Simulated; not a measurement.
# Dielectric response of BaF2 (111) films, part 3 of 4

Aim: the electronic and static ε of fluorite BaF2 (111) from films of several thicknesses in a field.

Plane-wave DFT, PBEsol, built-in PAW (the session's first sound run).

So far. Step 11 (Atoms held, 9 atoms, units 3, field -0.1 V/Å): The dipole is -0.0573 e·Å, and the gap on the mesh 5.848 eV. Step 12 (Response with the atoms held, 9 atoms, units 3): The induced dipole is that of a conductor 6.23 Å thick.

## 13. Field on, atoms free, 9 atoms, units 3, field 0.05 V/Å

This step: plane-wave DFT, PBEsol, built-in PAW.

The same pair of relaxations in the field for this thickness.

The input, input.yaml:

```yaml
crystal:
  lattice:
    - [4.3840620409, 0.0, 0.0]
    - [-2.1920310205, 3.7967090992, 0.0]
    - [0.0, 0.0, 26.9489291724]
  atoms:
    - { symbol: F, position: [0.6666666667, 0.3333333333, 0.3419546284] }
    - { symbol: Ba, position: [0.3333333333, 0.6666666667, 0.3704344478] }
    - { symbol: F, position: [0.0, 0.0, 0.4029507099] }
    - { symbol: F, position: [0.3333333333, 0.6666666667, 0.4671259794] }
    - { symbol: Ba, position: [0.0, 0.0, 0.5000000025] }
    - { symbol: F, position: [0.6666666667, 0.3333333333, 0.5328740194] }
    - { symbol: F, position: [0.0, 0.0, 0.597049289] }
    - { symbol: Ba, position: [0.6666666667, 0.3333333333, 0.6295655533] }
    - { symbol: F, position: [0.3333333333, 0.6666666667, 0.6580453703] }
kpoints:
  mp_grid: { grid: [6, 6, 1] }
hamiltonian:
  xc: pbesol
scf:
  occupations: { method: fixed }
  convergence: { dr2_threshold: 1.0e-10 }
efield:
  axis: 3
  dipole_correction: true
  ramp_position: 0.97
  ramp_width: 0.06
  amplitude: 0.05
relax:
  f_tol: 0.0006
  max_steps: 70
output:
  write_potential: true
  write_density: true
  volumetric_format: npy
```

On the command line:

```
$ dft run input.yaml --threads 4 --pin off --max-ram 6144MiB --backend cpu --events-out ev --progress --plain --runs-dir out
```

Numbers of over 12 decimals in the logs are rounded to 6 here.

The program printed:

```text
[...]
Crystal: 9 atoms, lattice volume = 448.565 Å³
Basis set: ecut = 420 eV, 8797 PW (Γ), exchange–correlation on 60×60×384 points (8 copies of the dense FFT grid, shifted against one another)
Bands: 45, of which v1, the nominal top of the filled ones, is band 36 counted from 1 (35 counted from 0)
Symmetry: 6 space group operations
k-points: 7 of 36 (time reversal used)
[...]
- { symbol: Ba, position: [0.333333, 0.666667, 0.370568] }
    - { symbol: F, position: [0, 0, 0.402932] }
    - { symbol: F, position: [0.333333, 0.666667, 0.467115] }
    - { symbol: Ba, position: [0, 0, 0.500146] }
    - { symbol: F, position: [0.666667, 0.333333, 0.532875] }
    - { symbol: F, position: [0, 0, 0.597042] }
    - { symbol: Ba, position: [0.666667, 0.333333, 0.629704] }
    - { symbol: F, position: [0.333333, 0.666667, 0.657858] }
[key lines of the parts left out:]
SCF converged after 6 iterations
Free energy (F): -22408.192482 eV
Fermi energy:    -3.042768 eV
Dipole field:    D = 0.018333 V/Å  (p = 0.045447 e·Å, saw-weighted, corrected)
```

Elapsed: 13 s, on 4 threads of Arm Neoverse V2, shared host; peak memory 0.82 GiB; 51 s of CPU time.

Step by step:

```csv
step,energy less that of the first step (eV),largest force component (eV/Å)
1,0.0000,0.0554
2,0.0037,0.1693
3,-0.0004,0.0008
4,-0.0004,0.0039
5,-0.0004,0.0005
```

Relaxation steps 2, 4 were tried and not accepted.

Forces are held to the 6 operations that the run works with; a distortion that breaks them can't arise in this run.

Final coordinates:

```cif
data_structure
_symmetry_space_group_name_H-M 'P 1'
_symmetry_Int_Tables_number 1
_cell_length_a 4.3841
_cell_length_b 4.3841
_cell_length_c 26.9489
_cell_angle_alpha 90.000
_cell_angle_beta 90.000
_cell_angle_gamma 120.000
_cell_volume 448.57
loop_
_atom_site_label
_atom_site_type_symbol
_atom_site_fract_x
_atom_site_fract_y
_atom_site_fract_z
_atom_site_occupancy
F1 F 0.66667 0.33333 0.34176 1
Ba2 Ba 0.33333 0.66667 0.37057 1
F3 F 0.00000 0.00000 0.40293 1
F4 F 0.33333 0.66667 0.46712 1
Ba5 Ba 0.00000 0.00000 0.50015 1
F6 F 0.66667 0.33333 0.53288 1
F7 F 0.00000 0.00000 0.59704 1
Ba8 Ba 0.66667 0.33333 0.62970 1
F9 F 0.33333 0.66667 0.65786 1
```

The relaxation took 5 steps and lowered the energy by 4.2e-4 eV; the largest force on the free atoms ends at 4.8e-4 eV/Å.

The dipole is 0.0454 e·Å, and the gap on the mesh 6.187 eV.

## 14. Relaxing in the field, 9 atoms, units 3, field -0.05 V/Å

The opposite sign, again from the field-free geometry; the difference of the two cancels what relaxes without a field.

input.yaml, as its differences from that of step 13:

```diff
@@ -27,3 +27,3 @@
   ramp_width: 0.06
-  amplitude: 0.05
+  amplitude: -0.05
 relax:
```

The program printed:

```text
[...]
Crystal: 9 atoms, lattice volume = 448.565 Å³
Basis set: ecut = 420 eV, 8797 PW (Γ), exchange–correlation on 60×60×384 points (8 copies of the dense FFT grid, shifted against one another)
Bands: 45, of which v1, the nominal top of the filled ones, is band 36 counted from 1 (35 counted from 0)
Symmetry: 6 space group operations
k-points: 7 of 36 (time reversal used)
[...]
- { symbol: Ba, position: [0.333333, 0.666667, 0.370297] }
    - { symbol: F, position: [0, 0, 0.402959] }
    - { symbol: F, position: [0.333333, 0.666667, 0.467125] }
    - { symbol: Ba, position: [0, 0, 0.499855] }
    - { symbol: F, position: [0.666667, 0.333333, 0.532885] }
    - { symbol: F, position: [0, 0, 0.597067] }
    - { symbol: Ba, position: [0.666667, 0.333333, 0.629431] }
    - { symbol: F, position: [0.333333, 0.666667, 0.658237] }
[key lines of the parts left out:]
SCF converged after 5 iterations
Free energy (F): -22408.192482 eV
Fermi energy:    -3.042708 eV
Dipole field:    D = -0.018328 V/Å  (p = -0.045434 e·Å, saw-weighted, corrected)
```

Run time: 11 s. Hardware: 4 threads; peak memory 0.82 GiB.

The steps of the relaxation:

```csv
step,energy less that of the first step (eV),largest force component (eV/Å)
1,0.0000,0.0554
2,0.0037,0.1693
3,-0.0004,0.0008
4,-0.0004,0.0006
```

Relaxation step 2 was tried and not accepted.

The run keeps the 6 symmetry operations that it works with, so distortions that break them were not tested.

The relaxation took 4 steps and lowered the energy by 4.2e-4 eV; the largest force on the free atoms ends at 5.8e-4 eV/Å.

The dipole is -0.0454 e·Å, and the gap on the mesh 6.187 eV.

## 15. Response with the atoms relaxed, 9 atoms, units 3

This step: plane-wave DFT, PBEsol, built-in PAW; response to a field along the normal, atoms relaxed.

Local field over the applied field, running mean. From the potentials at -0.05 and 0.05 V/Å; running mean over 3.58 Å, taken twice. Local field over applied field against z:

z (Å), local field over applied field and a bar:
```
        5      0.984 ##############################
        6      0.942 ############################
        7      0.796 ########################
        8      0.539 ###############
        9      0.351 #########
       10      0.121 #
       11      0.098 
       12      0.114 #
       13      0.098 
       14      0.096 
       15      0.114 #
       16      0.096 
       17      0.128 #
       18      0.359 #########
       19      0.552 ###############
       20      0.809 ########################
       21      0.944 #############################
       22      0.987 ##############################
```

The induced dipole is that of a conductor 9.88 Å thick.

## 16. Relaxing the slab, 15 atoms, units 5

This step: plane-wave DFT, PBEsol, built-in PAW.

System of this step: BaF2 (111), 5 units. The cell holds 15 atoms: 10 F and 5 Ba. Cell: a = 4.384 Å, b = 4.384 Å, c = 34.108 Å, α = 90.0°, β = 90.0°, γ = 120.0°. It derives from BaF2 (fluorite BaF2). Vacuum lies along c.

The next thickness, treated alike, so that differences show the interior and the faces cancel.

The input, input.yaml:

```yaml
crystal:
  lattice:
    - [4.38406204, 0.0, 0.0]
    - [-2.19203102, 3.7967091, 0.0]
    - [0.0, 0.0, 34.1080725104]
  atoms:
    - { symbol: F, position: [0.66666667, 0.33333333, 0.2638671534] }
    - { symbol: Ba, position: [0.33333333, 0.66666667, 0.2901041363] }
    - { symbol: F, position: [0.0, 0.0, 0.3163411193] }
    - { symbol: F, position: [0.33333333, 0.66666667, 0.3688150852] }
    - { symbol: Ba, position: [0.0, 0.0, 0.3950520682] }
    - { symbol: F, position: [0.66666667, 0.33333333, 0.4212890511] }
    - { symbol: F, position: [0.0, 0.0, 0.473763017] }
    - { symbol: Ba, position: [0.66666667, 0.33333333, 0.5] }
    - { symbol: F, position: [0.33333333, 0.66666667, 0.526236983] }
    - { symbol: F, position: [0.66666667, 0.33333333, 0.5787109489] }
    - { symbol: Ba, position: [0.33333333, 0.66666667, 0.6049479318] }
    - { symbol: F, position: [0.0, 0.0, 0.6311849148] }
    - { symbol: F, position: [0.33333333, 0.66666667, 0.6836588807] }
    - { symbol: Ba, position: [0.0, 0.0, 0.7098958637] }
    - { symbol: F, position: [0.66666667, 0.33333333, 0.7361328466] }
kpoints:
  mp_grid: { grid: [6, 6, 1] }
hamiltonian:
  xc: pbesol
scf:
  occupations: { method: fixed }
  convergence: { dr2_threshold: 1.0e-09 }
efield:
  axis: 3
  dipole_correction: true
  ramp_position: 0.97
  ramp_width: 0.06
relax:
  f_tol: 0.003
  max_steps: 100
output:
  eigenvalues: true
  dos: { projected: true, e_range: [-7, 7] }
  write_potential: true
  write_density: true
  volumetric_format: npy
checkpoint:
  write: rel5.run
  compress: false
  write_wavefunctions: false
```

The program printed:

```text
[...]
Crystal: 15 atoms, lattice volume = 567.729 Å³
Basis set: ecut = 420 eV, 11207 PW (Γ), exchange–correlation on 60×60×480 points (8 copies of the dense FFT grid, shifted against one another)
Bands: 75, of which v1, the nominal top of the filled ones, is band 60 counted from 1 (59 counted from 0)
Symmetry: 6 space group operations
[...]
- { symbol: F, position: [0.333333, 0.666667, 0.525255] }
    - { symbol: F, position: [0.666667, 0.333333, 0.577704] }
    - { symbol: Ba, position: [0.333333, 0.666667, 0.603009] }
    - { symbol: F, position: [0, 0, 0.628980] }
    - { symbol: F, position: [0.333333, 0.666667, 0.679575] }
    - { symbol: Ba, position: [0, 0, 0.705302] }
    - { symbol: F, position: [0.666667, 0.333333, 0.727810] }
[key lines of the parts left out:]
SCF converged after 7 iterations
Free energy (F): -37347.423667 eV
Fermi energy:    -1.735629 eV
Dipole field:    D = 0.000000 V/Å  (p = 0.000000 e·Å, saw-weighted, corrected)
Work function:   Φ+ = 7.2152 eV   Φ− = 7.2152 eV
```

Wall time 53 s (4 threads); peak memory 1.3 GiB; 3.4 min of CPU time.

Step by step:

```csv
step,energy less that of the first step (eV),largest force component (eV/Å)
1,0.0000,0.3029
2,-0.0229,0.5071
3,-0.0738,0.0591
4,-0.0758,0.0142
5,-0.0758,0.0277
6,-0.0759,0.0029
```

Relaxation step 5 was tried and not accepted.

Forces are held to the 6 operations that the run works with; a distortion that breaks them can't arise in this run.

The atoms that moved most (Å):

```csv
atom,dx,dy,dz,length
F1,0.000,0.000,0.284,0.284
F15,0.000,0.000,-0.284,0.284
Ba2,0.000,0.000,0.157,0.157
Ba14,0.000,0.000,-0.157,0.157
F13,0.000,0.000,-0.139,0.139
F3,0.000,0.000,0.139,0.139
F12,0.000,0.000,-0.075,0.075
F4,0.000,0.000,0.075,0.075
```

Running mean over 3.58 Å of the planar mean; the ramp of the sawtooth is left out. Table of electron's electrostatic potential energy less the highest filled level by z:

```csv
z (Å),electron's electrostatic potential energy less the highest filled level (eV)
4,7.22
5,7.21
6,7.21
7,7.00
8,4.68
9,1.83
10,0.667
11,0.330
12,0.352
13,0.445
14,0.489
15,0.351
16,0.366
17,0.532
18,0.382
19,0.349
20,0.471
21,0.474
22,0.342
23,0.307
24,0.655
25,1.57
26,4.35
27,6.89
28,7.20
29,7.21
30,7.22
```

The relaxation took 6 steps and lowered the energy by 0.076 eV; the largest force on the free atoms ends at 0.0029 eV/Å.

The gap is 6.27 eV, with the valence edge 7.22 eV and the conduction edge 0.94 eV under the upper vacuum level.

## 17. Single point, 15 atoms, units 5, field 0.1 V/Å

The input, input.yaml:

```yaml
crystal:
  lattice:
    - [4.3840620409, 0.0, 0.0]
    - [-2.1920310205, 3.7967090992, 0.0]
    - [0.0, 0.0, 34.1080725104]
  atoms:
    - { symbol: F, position: [0.6666666667, 0.3333333333, 0.2721904885] }
    - { symbol: Ba, position: [0.3333333333, 0.6666666667, 0.2946979836] }
    - { symbol: F, position: [0.0, 0.0, 0.320425099] }
    - { symbol: F, position: [0.3333333333, 0.6666666667, 0.3710198031] }
    - { symbol: Ba, position: [0.0, 0.0, 0.3969910008] }
    - { symbol: F, position: [0.6666666667, 0.3333333333, 0.4222962873] }
    - { symbol: F, position: [0.0, 0.0, 0.4747447334] }
    - { symbol: Ba, position: [0.6666666667, 0.3333333333, 0.4999999998] }
    - { symbol: F, position: [0.3333333333, 0.6666666667, 0.5252552663] }
    - { symbol: F, position: [0.6666666667, 0.3333333333, 0.5777037127] }
    - { symbol: Ba, position: [0.3333333333, 0.6666666667, 0.6030089991] }
    - { symbol: F, position: [0.0, 0.0, 0.6289801966] }
    - { symbol: F, position: [0.3333333333, 0.6666666667, 0.6795749008] }
    - { symbol: Ba, position: [0.0, 0.0, 0.7053020169] }
    - { symbol: F, position: [0.6666666667, 0.3333333333, 0.7278095119] }
kpoints:
  mp_grid: { grid: [6, 6, 1] }
hamiltonian:
  xc: pbesol
scf:
  occupations: { method: fixed }
  convergence: { dr2_threshold: 1.0e-10 }
efield:
  axis: 3
  dipole_correction: true
  ramp_position: 0.97
  ramp_width: 0.06
  amplitude: 0.1
output:
  write_potential: true
  write_density: true
  volumetric_format: npy
```

The program printed:

```text
[...]
Crystal: 15 atoms, lattice volume = 567.729 Å³
Basis set: ecut = 420 eV, 11207 PW (Γ)
Bands: 75, of which v1, the nominal top of the filled ones, is band 60 counted from 1 (59 counted from 0)
Symmetry: 6 space group operations
k-points: 7 of 36 (time reversal used)
[...]
k-point 0: bands = [... 56 lower, -2.0454, -1.6531, -1.4583, -1.4583, 4.1291, 4.8741, 5.0001, 5.2570, ... 11 higher]
  k-point 1: bands = [... 56 lower, -2.0108, -1.6915, -1.4734, -1.4565, 4.4457, 5.2941, 5.3277, 5.6046, ... 11 higher]
  k-point 2: bands = [... 56 lower, -2.0347, -1.6708, -1.5191, -1.4779, 5.1848, 5.5033, 5.7672, 5.9993, ... 11 higher]
  k-point 6: bands = [... 56 lower, -1.9227, -1.6025, -1.5604, -1.4976, 5.6052, 5.6303, 5.7542, 5.9068, ... 11 higher]
[key lines of the parts left out:]
SCF converged after 13 iterations
Free energy (F): -37347.429172 eV
Fermi energy:    -1.433069 eV
Dipole field:    D = 0.030326 V/Å  (p = 0.095146 e·Å, saw-weighted, corrected)
```

It took 12 s on 4 threads; peak memory 1.2 GiB.

The dipole is 0.0951 e·Å, and the gap on the mesh 5.562 eV.

## 18. Atoms held, 15 atoms, units 5, field -0.1 V/Å

input.yaml, as its differences from that of step 17:

```diff
@@ -33,3 +33,3 @@
   ramp_width: 0.06
-  amplitude: 0.1
+  amplitude: -0.1
 output:
```

The program printed:

```text
[...]
Crystal: 15 atoms, lattice volume = 567.729 Å³
Basis set: ecut = 420 eV, 11207 PW (Γ)
Bands: 75, of which v1, the nominal top of the filled ones, is band 60 counted from 1 (59 counted from 0)
Symmetry: 6 space group operations
k-points: 7 of 36 (time reversal used)
[...]
k-point 0: bands = [... 56 lower, -2.0454, -1.6531, -1.4583, -1.4583, 4.1291, 4.8741, 5.0001, 5.2570, ... 11 higher]
  k-point 1: bands = [... 56 lower, -2.0108, -1.6915, -1.4734, -1.4565, 4.4457, 5.2941, 5.3277, 5.6046, ... 11 higher]
  k-point 2: bands = [... 56 lower, -2.0347, -1.6708, -1.5191, -1.4779, 5.1848, 5.5033, 5.7672, 5.9993, ... 11 higher]
  k-point 6: bands = [... 56 lower, -1.9227, -1.6025, -1.5604, -1.4976, 5.6052, 5.6303, 5.7542, 5.9068, ... 11 higher]
[key lines of the parts left out:]
SCF converged after 13 iterations
Free energy (F): -37347.429172 eV
Fermi energy:    -1.433067 eV
Dipole field:    D = -0.030326 V/Å  (p = -0.095146 e·Å, saw-weighted, corrected)
```

It took 12 s on 4 threads; peak memory 1.3 GiB.

The dipole is -0.0951 e·Å, and the gap on the mesh 5.562 eV.

## 19. Response with the atoms held, 15 atoms, units 5

This step: plane-wave DFT, PBEsol, built-in PAW; response to a field along the normal, atoms held.

Local field over the applied field, running mean. From the potentials at -0.1 and 0.1 V/Å; running mean over 3.58 Å, taken twice. The local field over applied field by z:

```csv
z (Å),local field over applied field
5,0.994
6,0.963
7,0.880
8,0.748
9,0.600
10,0.484
11,0.424
12,0.407
13,0.409
14,0.413
15,0.415
16,0.416
17,0.415
18,0.416
19,0.415
20,0.413
21,0.410
22,0.407
23,0.420
24,0.475
25,0.585
26,0.732
27,0.868
28,0.957
29,0.992
```

The induced dipole is that of a conductor 10.34 Å thick.

## 20. Field on, atoms free, 15 atoms, units 5, field 0.05 V/Å

This step: plane-wave DFT, PBEsol, built-in PAW.

The same pair of relaxations in the field for this thickness.

input.yaml, as its differences from that of step 18:

```diff
@@ -33,3 +33,6 @@
   ramp_width: 0.06
-  amplitude: -0.1
+  amplitude: 0.05
+relax:
+  f_tol: 0.0006
+  max_steps: 70
 output:
```

The program printed:

```text
[...]
Crystal: 15 atoms, lattice volume = 567.729 Å³
Basis set: ecut = 420 eV, 11207 PW (Γ), exchange–correlation on 60×60×480 points (8 copies of the dense FFT grid, shifted against one another)
Bands: 75, of which v1, the nominal top of the filled ones, is band 60 counted from 1 (59 counted from 0)
Symmetry: 6 space group operations
k-points: 7 of 36 (time reversal used)
[...]
- { symbol: Ba, position: [0.666667, 0.333333, 0.500103] }
    - { symbol: F, position: [0.333333, 0.666667, 0.525237] }
    - { symbol: F, position: [0.666667, 0.333333, 0.577674] }
    - { symbol: Ba, position: [0.333333, 0.666667, 0.603121] }
    - { symbol: F, position: [0, 0, 0.628989] }
    - { symbol: F, position: [0.333333, 0.666667, 0.679538] }
    - { symbol: Ba, position: [0, 0, 0.705398] }
    - { symbol: F, position: [0.666667, 0.333333, 0.727643] }
[key lines of the parts left out:]
SCF converged after 5 iterations
Free energy (F): -37347.425518 eV
Fermi energy:    -1.695966 eV
Dipole field:    D = 0.023541 V/Å  (p = 0.073860 e·Å, saw-weighted, corrected)
```

It took 33 s on 4 threads; peak memory 1.3 GiB.

The relaxation took 5 steps and lowered the energy by 6.6e-4 eV; the largest force on the free atoms ends at 2.6e-4 eV/Å.

The dipole is 0.0739 e·Å, and the gap on the mesh 6.171 eV.

## 21. Field on, atoms free, 15 atoms, units 5, field -0.05 V/Å

The opposite sign, again from the field-free geometry; the difference of the two cancels what relaxes without a field.

input.yaml, as its differences from that of step 20:

```diff
@@ -33,3 +33,3 @@
   ramp_width: 0.06
-  amplitude: 0.05
+  amplitude: -0.05
 relax:
```

The program printed:

```text
[...]
Crystal: 15 atoms, lattice volume = 567.729 Å³
Basis set: ecut = 420 eV, 11207 PW (Γ), exchange–correlation on 60×60×480 points (8 copies of the dense FFT grid, shifted against one another)
Bands: 75, of which v1, the nominal top of the filled ones, is band 60 counted from 1 (59 counted from 0)
Symmetry: 6 space group operations
k-points: 7 of 36 (time reversal used)
[...]
- { symbol: Ba, position: [0.666667, 0.333333, 0.499898] }
    - { symbol: F, position: [0.333333, 0.666667, 0.525289] }
    - { symbol: F, position: [0.666667, 0.333333, 0.577725] }
    - { symbol: Ba, position: [0.333333, 0.666667, 0.602914] }
    - { symbol: F, position: [0, 0, 0.629015] }
    - { symbol: F, position: [0.333333, 0.666667, 0.679582] }
    - { symbol: Ba, position: [0, 0, 0.705208] }
    - { symbol: F, position: [0.666667, 0.333333, 0.727967] }
[key lines of the parts left out:]
SCF converged after 9 iterations
Free energy (F): -37347.425518 eV
Fermi energy:    -1.696078 eV
Dipole field:    D = -0.023544 V/Å  (p = -0.073870 e·Å, saw-weighted, corrected)
```

Run time: 36 s. Hardware: 4 threads; peak memory 1.2 GiB.

The relaxation took 5 steps and lowered the energy by 6.6e-4 eV; the largest force on the free atoms ends at 5.0e-4 eV/Å.

The dipole is -0.0739 e·Å, and the gap on the mesh 6.171 eV.

## 22. Response with the atoms relaxed, 15 atoms, units 5

This step: plane-wave DFT, PBEsol, built-in PAW; response to a field along the normal, atoms relaxed.

Local field over the applied field, running mean. From the potentials at -0.05 and 0.05 V/Å; running mean over 3.58 Å, taken twice. Table of local field over applied field by z:

z (Å), local field over applied field and a bar:
```
        5      0.987 ##############################
        6      0.937 ############################
        7      0.807 ########################
        8      0.556 ################
        9      0.365 #########
       10      0.139 ##
       11      0.099 
       12      0.112 #
       13      0.092 
       14      0.122 #
       15      0.121 #
       16      0.122 #
       17      0.119 #
       18      0.122 #
       19      0.121 #
       20      0.121 #
       21      0.094 
       22      0.113 #
       23      0.103 
       24      0.124 #
       25      0.350 #########
       26      0.530 ###############
       27      0.781 #######################
       28      0.934 ############################
       29      0.981 ##############################
```

The induced dipole is that of a conductor 16.06 Å thick.

(Part 3 of 4 ends here.)

[Logs are printed without paths, hosts, clocks, repeated set-up lines and the standing remarks that a program may print on its own settings, such as how far it seeks lower states.]

[Hosts, paths, dates, database ids (printed as entryN), source tags and the programs' standing remarks are cut or masked in the printed files.]

[Maps of the electrostatic potential energy from the program leave out the sawtooth potential of an applied field or a dipole correction, so their vacuum need not be flat; planar profiles and work functions include it.]
